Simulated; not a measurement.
# La on Cu(100): change of the work function, part 2 of 4

How does one ordered layer of La (hollow site) change the work function of Cu(100), and what dipole does each adsorbate carry?

Plane-wave DFT, PBE, built-in PAW (the session's first sound run).

So far, work function, upper face (eV): step 2 (the clean slab) 4.57.

### Step 3. The covered slab

System of this step: La/Cu(100). The cell holds 17 atoms: 16 Cu and 1 La. Its edges and angles: a = 5.105 Å, b = 5.105 Å, c = 26.486 Å, α = 90.0°, β = 90.0°, γ = 90.0°. Vacuum lies along c.

The clean slab as it ended is repeated in the plane and the adsorbate is set on one face; the cell's size fixes the coverage, and the k-mesh shrinks with it to keep the sampling density about even. Adsorbate and upper layers relax, since the dipole depends on the height.

Input file input.yaml:

```yaml
crystal:
  lattice:
    - [5.1053109602, 0.0, 0.0]
    - [0.0, 5.1053109602, 0.0]
    - [0.0, 0.0, 26.4858702798]
  atoms:
    - { symbol: Cu, position: [0.25, 0.25, 0.3398038239] }
    - { symbol: Cu, position: [0.0, 0.0, 0.4079533686] }
    - { symbol: Cu, position: [0.25, 0.25, 0.4772858059] }
    - { symbol: Cu, position: [0.0, 0.0, 0.544364574] }
    - { symbol: Cu, position: [0.25, 0.75, 0.3398038239] }
    - { symbol: Cu, position: [0.0, 0.5, 0.4079533686] }
    - { symbol: Cu, position: [0.25, 0.75, 0.4772858059] }
    - { symbol: Cu, position: [0.0, 0.5, 0.544364574] }
    - { symbol: Cu, position: [0.75, 0.25, 0.3398038239] }
    - { symbol: Cu, position: [0.5, 0.0, 0.4079533686] }
    - { symbol: Cu, position: [0.75, 0.25, 0.4772858059] }
    - { symbol: Cu, position: [0.5, 0.0, 0.544364574] }
    - { symbol: Cu, position: [0.75, 0.75, 0.3398038239] }
    - { symbol: Cu, position: [0.5, 0.5, 0.4079533686] }
    - { symbol: Cu, position: [0.75, 0.75, 0.4772858059] }
    - { symbol: Cu, position: [0.5, 0.5, 0.544364574] }
    - { symbol: La, position: [0.25, 0.25, 0.6601961761] }
kpoints:
  mp_grid: { grid: [6, 6, 1] }
hamiltonian:
  xc: pbe
scf:
  occupations: { method: fermi_dirac, width: 0.1 }
  convergence: { dr2_threshold: 1.0e-08 }
efield:
  axis: 3
  dipole_correction: true
  ramp_position: 0.97
  ramp_width: 0.06
relax:
  f_tol: 0.02
  max_steps: 60
  constraints: [{ sites: [0, 1, 4, 5, 8, 9, 12, 13] }]
output:
  bader: true
  dos: { projected: true, e_range: [-8, 4] }
  write_potential: true
  write_density: true
  volumetric_format: npy
  elf: true
```

The run is started by

```bash
dft run input.yaml --threads 4 --pin off --max-ram 6144MiB --backend cpu --events-out ev --progress --plain --runs-dir out
```

Numbers of over 12 decimals in the logs are rounded to 6 here.

What it wrote:

```text
La: projections on atomic orbitals take those of the free atom [Kr 4d10] 4f0 5s2 5p6 5d1 6s2, of charge +0.00 (hamiltonian.pseudopotentials.projection_atoms); the dataset's partial waves leave at most 1.9e-5 of an orbital's norm unspanned inside its sphere
[...]
Crystal: 17 atoms, lattice volume = 690.333 Å³
Basis set: ecut = 420 eV, 13473 PW (Γ), exchange–correlation on 72×72×360 points (8 copies of the dense FFT grid, shifted against one another)
Bands: 189, of which v1, the nominal top of the filled ones, is band 158 counted from 1 (157 counted from 0)
Symmetry: 8 space group operations
[...]
k-points: 10 of 36
[...]
SCF iter   1: F=—  HF=-112247.421144 eV  |F-HF|=—  |Δ(HF+E_count)|=         —  Δρ=2.60e-2  dr2=2.90e1  ethr=1.77e-3  p=0.334 e·Å  D=8.75e-2 V/Å  ΔV_dip=-2.32 eV  dr2_dipole=1.13e1  V_vac-E_F(+/−)=2.42/4.74 eV  ⟨swp⟩=8.5  Hψ=7899  notcnv=0  defer=21
[...]
SCF iter  15: F=-112247.143714 eV  HF=-112247.143714 eV  |F-HF|=3.47e-8  |Δ(HF+E_count)|=   7.10e-8  Δρ=8.53e-7  dr2=4.96e-9  ethr=3.17e-12  p=0.251 e·Å  D=6.57e-2 V/Å  ΔV_dip=-1.74 eV  dr2_dipole=5.56e-10  V_vac-E_F(+/−)=2.83/4.57 eV  ⟨swp⟩=14.9  Hψ=15279  notcnv=0
SCF 1 converged in 15 iterations: F = -112247.143714 eV  dr2 = 4.96e-9
[...]
relax step   1: F+E_penalty+E_count = -112247.14371383 eV  Δ(F+E_penalty+E_count) = +0.000e0 eV  max|allowed force component| = 1.732e0 eV/Å  Δτ_max = 0.0000 Å  (15 SCF iters, accepted)
[...]
SCF iter  14: F=-112247.532029 eV  HF=-112247.532029 eV  |F-HF|=2.12e-8  |Δ(HF+E_count)|=   1.02e-7  Δρ=1.02e-6  dr2=9.52e-9  ethr=3.17e-12  p=0.255 e·Å  D=6.67e-2 V/Å  ΔV_dip=-1.77 eV  dr2_dipole=3.34e-11  V_vac-E_F(+/−)=2.79/4.56 eV  ⟨swp⟩=12.5  Hψ=14309  notcnv=0
SCF 2 converged in 14 iterations: F = -112247.532029 eV  dr2 = 9.52e-9
relax step   2: F+E_penalty+E_count = -112247.53202904 eV  Δ(F+E_penalty+E_count) = -3.883e-1 eV  max|allowed force component| = 1.767e0 eV/Å  Δτ_max = 0.1989 Å  (14 SCF iters, accepted)
SCF iter   1: F=—  HF=-112247.913935 eV  |F-HF|=—  |Δ(HF+E_count)|=         —  Δρ=2.63e-3  dr2=1.79e-1  ethr=5.09e-4  p=0.255 e·Å  D=6.67e-2 V/Å  ΔV_dip=-1.77 eV  dr2_dipole=4.87e-2  V_vac-E_F(+/−)=2.79/4.56 eV  ⟨swp⟩=5.3  Hψ=4495  notcnv=0  defer=62
[...]
SCF iter  14: F=-112247.897075 eV  HF=-112247.897075 eV  |F-HF|=4.04e-8  |Δ(HF+E_count)|=   1.60e-7  Δρ=9.48e-7  dr2=9.60e-9  ethr=3.17e-12  p=0.261 e·Å  D=6.85e-2 V/Å  ΔV_dip=-1.82 eV  dr2_dipole=1.20e-9  V_vac-E_F(+/−)=2.74/4.55 eV  ⟨swp⟩=14.4  Hψ=14446  notcnv=0
SCF 3 converged in 14 iterations: F = -112247.897075 eV  dr2 = 9.60e-9
relax step   3: F+E_penalty+E_count = -112247.89707498 eV  Δ(F+E_penalty+E_count) = -3.650e-1 eV  max|allowed force component| = 1.617e0 eV/Å  Δτ_max = 0.1949 Å  (14 SCF iters, accepted)
[...]
relax step   4: F+E_penalty+E_count = -112248.21648324 eV  Δ(F+E_penalty+E_count) = -3.194e-1 eV  max|allowed force component| = 1.107e0 eV/Å  Δτ_max = 0.1954 Å  (14 SCF iters, accepted)
[...]
relax step   5: F+E_penalty+E_count = -112248.36183936 eV  Δ(F+E_penalty+E_count) = -1.454e-1 eV  max|allowed force component| = 1.677e-1 eV/Å  Δτ_max = 0.1949 Å  (14 SCF iters, accepted)
[...]
relax step   6: F+E_penalty+E_count = -112248.37795854 eV  Δ(F+E_penalty+E_count) = -1.612e-2 eV  max|allowed force component| = 1.177e-1 eV/Å  Δτ_max = 0.1413 Å  (14 SCF iters, accepted)
SCF iter   1: F=—  HF=-112248.395036 eV  |F-HF|=—  |Δ(HF+E_count)|=         —  Δρ=2.31e-3  dr2=4.78e-2  ethr=1.48e-4  p=0.288 e·Å  D=7.55e-2 V/Å  ΔV_dip=-2.00 eV  dr2_dipole=8.66e-3  V_vac-E_F(+/−)=2.55/4.54 eV  ⟨swp⟩=3.3  Hψ=3658  notcnv=0  defer=79
[...]
SCF iter  12: F=-112248.384263 eV  HF=-112248.384263 eV  |F-HF|=3.95e-8  |Δ(HF+E_count)|=   3.04e-8  Δρ=8.28e-7  dr2=7.36e-9  ethr=3.17e-12  p=0.287 e·Å  D=7.53e-2 V/Å  ΔV_dip=-1.99 eV  dr2_dipole=2.30e-10  V_vac-E_F(+/−)=2.54/4.54 eV  ⟨swp⟩=12.3  Hψ=14175  notcnv=0
SCF 7 converged in 12 iterations: F = -112248.384263 eV  dr2 = 7.36e-9
relax step   7: F+E_penalty+E_count = -112248.38426297 eV  Δ(F+E_penalty+E_count) = -6.304e-3 eV  max|allowed force component| = 1.980e-2 eV/Å  Δτ_max = 0.0444 Å  (12 SCF iters, accepted)
NSCF: frozen V_eff on 10 k-points
[...]
SCF converged after 12 iterations
Free energy (F): -112248.384263 eV
[...]
Internal energy: -112248.129283 eV  (E = F + TS)
E sigma→0 (E₀):  -112248.256773 eV
Entropy (-TS):   -0.254980 eV (-14.999 meV/atom)
Fermi energy:    2.934984 eV
Dipole field:    D = 0.075300 V/Å  (p = 0.287272 e·Å, saw-weighted, corrected)
Work function:   Φ+ = 2.5409 eV   Φ− = 4.5353 eV
[...]
--- Forces (eV/Å), atoms counted from 1 ---
  atom   1  Cu     0.00000000     0.00000000     0.09821788
  atom   2  Cu     0.05492183     0.05492183    -0.11509297
  atom   3  Cu     0.00000000     0.00000000     0.01980335
  atom   4  Cu     0.00161989     0.00161989    -0.00527677
  atom   5  Cu     0.00000000    -0.00000000     0.12868137
  atom   6  Cu     0.05492183    -0.05492183    -0.11509297
  atom   7  Cu    -0.00000000     0.00000000     0.00535530
  atom   8  Cu     0.00161989    -0.00161989    -0.00527677
  atom   9  Cu     0.00000000     0.00000000     0.12868137
  atom  10  Cu    -0.05492183     0.05492183    -0.11509297
  atom  11  Cu     0.00000000     0.00000000     0.00535530
  atom  12  Cu    -0.00161989     0.00161989    -0.00527677
  atom  13  Cu     0.00000000     0.00000000     0.09072421
  atom  14  Cu    -0.05492183    -0.05492183    -0.11509297
  atom  15  Cu    -0.00000000     0.00000000    -0.00571901
  atom  16  Cu    -0.00161989    -0.00161989    -0.00527677
  atom  17  La     0.00000000    -0.00000000     0.01037351
  max |Σ_I F_I| component: 5.70e-6 eV/Å
--- Band table (eV; the first three rows and the last of 10) ---
  k-point 0: bands = [... 154 lower, 2.3936, 2.3936, 2.6850, 2.6881, 2.9215, 2.9215, 3.0786, 3.5486, ... 27 higher]
  k-point 1: bands = [... 154 lower, 2.4136, 2.6450, 2.6595, 2.8455, 3.1787, 3.1982, 3.5336, 3.5932, ... 27 higher]
  k-point 2: bands = [... 154 lower, 2.4971, 2.9093, 3.0190, 3.2230, 3.3518, 3.6081, 3.6177, 3.6970, ... 27 higher]
  k-point 9: bands = [... 154 lower, 1.6060, 1.7041, 2.4646, 2.7810, 2.7810, 3.0279, 3.6331, 3.7066, ... 27 higher]
--- Relaxed structure (7 steps of the walk, 7 accepted, 0 SCFs on fresh bases) ---
  F+E_penalty+E_count = -112248.38426297 eV   max|allowed force component| = 1.980e-2 eV/Å
  atoms:
    - { symbol: Cu, position: [0.25, 0.25, 0.3398038239] }
    - { symbol: Cu, position: [0.0, 0.0, 0.407953] }
    - { symbol: Cu, position: [0.25, 0.25, 0.478055] }
    - { symbol: Cu, position: [-0.00540093, -0.00540093, 0.546229] }
    - { symbol: Cu, position: [0.25, 0.75, 0.3398038239] }
    - { symbol: Cu, position: [0.0, 0.5, 0.407953] }
    - { symbol: Cu, position: [0.25, 0.75, 0.477143] }
    - { symbol: Cu, position: [-0.00540093, 0.505401, 0.546229] }
    - { symbol: Cu, position: [0.75, 0.25, 0.3398038239] }
    - { symbol: Cu, position: [0.5, 0.0, 0.407953] }
    - { symbol: Cu, position: [0.75, 0.25, 0.477143] }
    - { symbol: Cu, position: [0.505401, -0.00540093, 0.546229] }
    - { symbol: Cu, position: [0.75, 0.75, 0.3398038239] }
    - { symbol: Cu, position: [0.5, 0.5, 0.407953] }
    - { symbol: Cu, position: [0.75, 0.75, 0.475535] }
    - { symbol: Cu, position: [0.505401, 0.505401, 0.546229] }
    - { symbol: La, position: [0.25, 0.25, 0.626934] }
--- Bader charges: 17 sites ---
  site symbol  charge [e]  shift [e]
     0     Cu     -0.0266     0.0002
     1     Cu      0.0209     0.0002
     2     Cu      0.0206     0.0002
     3     Cu     -0.2348     0.0001
     4     Cu     -0.0223     0.0002
     5     Cu      0.0209     0.0002
     6     Cu      0.0067     0.0001
     7     Cu     -0.2348     0.0001
     8     Cu     -0.0223     0.0002
     9     Cu      0.0209     0.0002
    10     Cu      0.0067     0.0001
    11     Cu     -0.2348     0.0001
    12     Cu     -0.0147     0.0002
    13     Cu      0.0209     0.0002
    14     Cu     -0.0276     0.0002
    15     Cu     -0.2349     0.0001
    16     La      0.9352     0.0000
  estimated error of the sums over rays = 2.8e-4 e
```

Wall time 6.3 min (4 threads of Arm Neoverse V2, shared host); peak memory 3.4 GiB; 25 min of CPU time.

Step by step:

```csv
step,energy less that of the first step (eV),largest force component (eV/Å)
1,0.0000,1.7319
2,-0.3883,1.7672
3,-0.7534,1.6166
4,-1.0728,1.1075
5,-1.2181,0.1677
6,-1.2342,0.1177
7,-1.2405,0.0198
```

Forces are held to the 8 operations that the run works with; a distortion that breaks them can't arise in this run.

The atoms that moved most (Å):

```csv
atom,dx,dy,dz,length
La17,0.000,0.000,-0.881,0.881
Cu16,0.028,0.028,0.049,0.063
Cu12,0.028,-0.028,0.049,0.063
Cu8,-0.028,0.028,0.049,0.063
Cu4,-0.028,-0.028,0.049,0.063
Cu15,0.000,0.000,-0.046,0.046
Cu3,0.000,0.000,0.020,0.020
```

Final coordinates:

```cif
data_structure
_symmetry_space_group_name_H-M 'P 1'
_symmetry_Int_Tables_number 1
_cell_length_a 5.1053
_cell_length_b 5.1053
_cell_length_c 26.4859
_cell_angle_alpha 90.000
_cell_angle_beta 90.000
_cell_angle_gamma 90.000
_cell_volume 690.33
loop_
_atom_site_label
_atom_site_type_symbol
_atom_site_fract_x
_atom_site_fract_y
_atom_site_fract_z
_atom_site_occupancy
Cu1 Cu 0.25000 0.25000 0.33980 1
Cu2 Cu 0.00000 0.00000 0.40795 1
Cu3 Cu 0.25000 0.25000 0.47806 1
Cu4 Cu 0.99460 0.99460 0.54623 1
Cu5 Cu 0.25000 0.75000 0.33980 1
Cu6 Cu 0.00000 0.50000 0.40795 1
Cu7 Cu 0.25000 0.75000 0.47714 1
Cu8 Cu 0.99460 0.50540 0.54623 1
Cu9 Cu 0.75000 0.25000 0.33980 1
Cu10 Cu 0.50000 0.00000 0.40795 1
Cu11 Cu 0.75000 0.25000 0.47714 1
Cu12 Cu 0.50540 0.99460 0.54623 1
Cu13 Cu 0.75000 0.75000 0.33980 1
Cu14 Cu 0.50000 0.50000 0.40795 1
Cu15 Cu 0.75000 0.75000 0.47554 1
Cu16 Cu 0.50540 0.50540 0.54623 1
La17 La 0.25000 0.25000 0.62693 1
```

This step gave:

| Quantity | Value |
| --- | --- |
| energy at zero smearing | -112248.2568 eV |
| work function, upper face | 2.541 eV |
| work function, lower face | 4.535 eV |
| dipole along the normal | 0.2873 e·Å |
| step between the vacuum levels | -1.994 eV |

Running mean over 1.805 Å of the planar mean; the ramp of the sawtooth is left out. Table of electron's electrostatic potential energy less the Fermi level by z:

```csv
z (Å),electron's electrostatic potential energy less the Fermi level (eV)
3.5,4.54
4.0,4.54
4.5,4.53
5.0,4.53
5.5,4.53
6.0,4.50
6.5,4.41
7.0,4.06
7.5,2.70
8.0,-1.44
8.5,-6.18
9.0,-8.29
9.5,-8.62
10.0,-8.72
10.5,-8.78
11.0,-8.75
11.5,-8.60
12.0,-8.59
12.5,-8.73
13.0,-8.67
13.5,-8.56
14.0,-8.65
14.5,-8.59
15.0,-7.08
15.5,-4.18
16.0,-2.60
16.5,-3.23
17.0,-2.99
17.5,-1.54
18.0,0.253
18.5,1.52
19.0,2.07
19.5,2.33
20.0,2.44
20.5,2.50
21.0,2.52
21.5,2.53
22.0,2.54
22.5,2.54
23.0,2.54
```

The density of states has structure finer than the step of the table below, so its rows give means over 0.25 eV, whole bins alone (the curve runs from -8 to 1.98 eV). Peaks (eV: height): -3.010: 94.9, -2.950: 87.2, -2.830: 89.7, -2.470: 83.6, -1.770: 82.9, -1.680: 82.2, 0.810: 129.

The density of states by energy, zero at the Fermi level; means over each step:

energy (eV), density of states (states/eV a cell) and a bar:
```
    -7.75          1 
    -7.50          1 
    -7.25          1 
    -7.00          3 #
    -6.75          3 #
    -6.50          2 
    -6.25          3 #
    -6.00          3 #
    -5.75          4 #
    -5.50          4 #
    -5.25          5 ##
    -5.00          8 ###
    -4.75         12 #####
    -4.50         21 ########
    -4.25         24 ##########
    -4.00         41 #################
    -3.75         30 #############
    -3.50         37 ################
    -3.25         49 #####################
    -3.00         63 ###########################
    -2.75         55 ########################
    -2.50         59 #########################
    -2.25         61 ##########################
    -2.00         62 ###########################
    -1.75         70 ##############################
    -1.50         44 ###################
    -1.25         11 ####
    -1.00          9 ###
    -0.75          6 ##
    -0.50          6 ##
    -0.25          9 ###
     0.00          7 ###
     0.25          8 ###
     0.50         10 ####
     0.75         50 #####################
     1.00         21 #########
     1.25         11 ####
     1.50          7 ##
     1.75          7 ##
```

Projected DOS per atom over height of the atomic layer and energy from the Fermi level. Layers: Cu4 Cu4 Cu4 Cu4 La from below.

Ten even steps from '0' (0.0 states/eV) to '9' (31.9 states/eV), each cell a mean:
```
00000
00001
00009
00001
00000
00000
00000
10000
11100
10110
11110
00010
00000
00000
00000
00000
00000
00000
00000
00000
00000
00000
```
Columns: height of the atomic layer (Å) from 9 to 16.6 (not evenly spaced); rows upwards: energy from the Fermi level (eV) from -7.96 to 1.95.

ELF in the ca plane at fractional y = 0.250, with atoms of Cu and La within 0.2 Å of it. It is the smooth field of the valence electrons, not physical close to the nuclei.

Ten even steps from '0' (0.00) to '9' (0.83), each cell a mean:
```
12222223222322222332333211110112211000000000
11123222222222322233333210001122211000000000
11247622222224752222233321111222210000000000
11249722222225962122233322112222210000000000
11134322222223432233333321111122211000000000
12222222222322222232333210000112211000000000
12222233222332223332333223321111211000000000
12222223222322222333332479973111211000000000
11123222222222322233323898996211111100000000
11247622222224752233225962698311111100000000
11249722222225972123225840498311111100000000
11234322222223432233324886897311111100000000
12222222222322222233333699985211111000000000
12222233222332223332332246642111211000000000
```
Columns run along c (16.0 Å, from fractional 0.28 to 0.89 of the cell), rows up along a (5.1 Å). Atoms in or near the plane, at fractional coordinates: Cu at (0.34, 0.25), Cu at (0.48, 0.25), Cu at (0.34, 0.75), Cu at (0.48, 0.75), La at (0.63, 0.25).

Valence density in the ca plane at fractional y = 0.250, with atoms of Cu and La within 0.2 Å of it. It is the smooth field of the valence electrons, not physical close to the nuclei.

Ten steps, logarithmic in the rise over the least value, from '0' (0 e/Å³) to '9' (44 e/Å³), each cell a mean:
```
00011110000001111000000000000000000000000000
00134421000013441000000000000000000000000000
00269831000026973100000000000000000000000000
00279841000027984100000000000000000000000000
00147621000015762100000000000000000000000000
00012210000011221000000000000000000000000000
00001100010000110001000000000000000000000000
00011110000001111000000112110000000000000000
00134421000013442100001233321000000000000000
00269831000026984100001233321000000000000000
00279841000027984100001333331000000000000000
00147621000014763100001233321000000000000000
00012210000011221000001122210000000000000000
00001100010000110001000011100000000000000000
```
Columns run along c (16.0 Å, from fractional 0.28 to 0.89 of the cell), rows up along a (5.1 Å). Atoms in or near the plane, at fractional coordinates: Cu at (0.34, 0.25), Cu at (0.48, 0.25), Cu at (0.34, 0.75), Cu at (0.48, 0.75), La at (0.63, 0.25).

Electrostatic potential energy in the ca plane at fractional y = 0.250, with atoms of Cu and La within 0.2 Å of it. With pseudopotentials it is smooth inside the atoms' cores, unlike the true potential.

Ten even steps from '0' (-48 eV) to '9' (6 eV), each cell a mean:
```
99988899999998889999999998899999999999999999
99852379999985247999999999999999999999999999
99610048999961004899999999999999999999999999
99600038999950003899999999999999999999999999
99730159999972026999999999999999999999999999
99976689999997678999999999999999999999999999
99999999999999999999999988889999999999999999
99988899999998889999998765678999999999999999
99852379999985247999997410147899999999999999
99610048999961004899986213126899999999999999
99600038999960003899986125116899999999999999
99730159999973015999997301037899999999999999
99976689999997668999998632368999999999999999
99999999999999999999999877788999999999999999
```
Columns run along c (16.0 Å, from fractional 0.28 to 0.89 of the cell; values clipped at the 3rd and 97th percentile), rows up along a (5.1 Å). Atoms in or near the plane, at fractional coordinates: Cu at (0.34, 0.25), Cu at (0.48, 0.25), Cu at (0.34, 0.75), Cu at (0.48, 0.75), La at (0.63, 0.25).

The relaxation took 7 steps and lowered the energy by 1.2 eV; the largest force on the free atoms ends at 0.020 eV/Å.

By hand: a sheet of dipoles makes a step −p/(ε₀A) in the electron's potential. With e/ε₀ = 180.95 V·Å, p = 0.2873 e·Å and A = 26.06 Å², that is −180.95 × (0.2873) / 26.06 = -1.994 eV, and the two vacuum levels of the run differ by -1.994 eV.

The covered face has 2.54 eV, -2.03 eV against the clean one; the bare back face has moved by -0.05 eV, a measure of how thin the slab is.

### Step 4. Work function against coverage

This step: plane-wave DFT, PBE, built-in PAW; work function against coverage.

The runs are now put side by side.

Numbers from this step:

```
work function of the clean face     : 4.571 eV
largest change of the work function : -2.030 eV
```

The work function of the covered face by coverage:

```csv
coverage (adsorbates/nm²),work function of the covered face (eV)
0.00,4.57
3.84,2.54
```

The dipole per adsorbate comes from the change of the cell's dipole. Coverage, by row:

```csv
coverage (1/nm²),coverage (ML),work function (eV),change (eV),"dipole per adsorbate, positive end outwards (debye)",mean height of the added atoms over the highest substrate atom (Å)
3.837,0.25,2.541,-2.03,1.372,2.138
```

[end of part 2 of 4]

[Logs are printed without paths, hosts, clocks, repeated set-up lines and the standing remarks that a program may print on its own settings, such as how far it seeks lower states.]

[Hosts, paths, dates, database ids (printed as entryN), source tags and the programs' standing remarks are cut or masked in the printed files.]

[Maps of the electrostatic potential energy from the program leave out the sawtooth potential of an applied field or a dipole correction, so their vacuum need not be flat; planar profiles and work functions include it.]

[The density of states shown here was stored with 400 of the rows of the run's finer table, so its peaks can read low, often by over a quarter, or be missed, and its means over a window can be off by a tenth or more.]
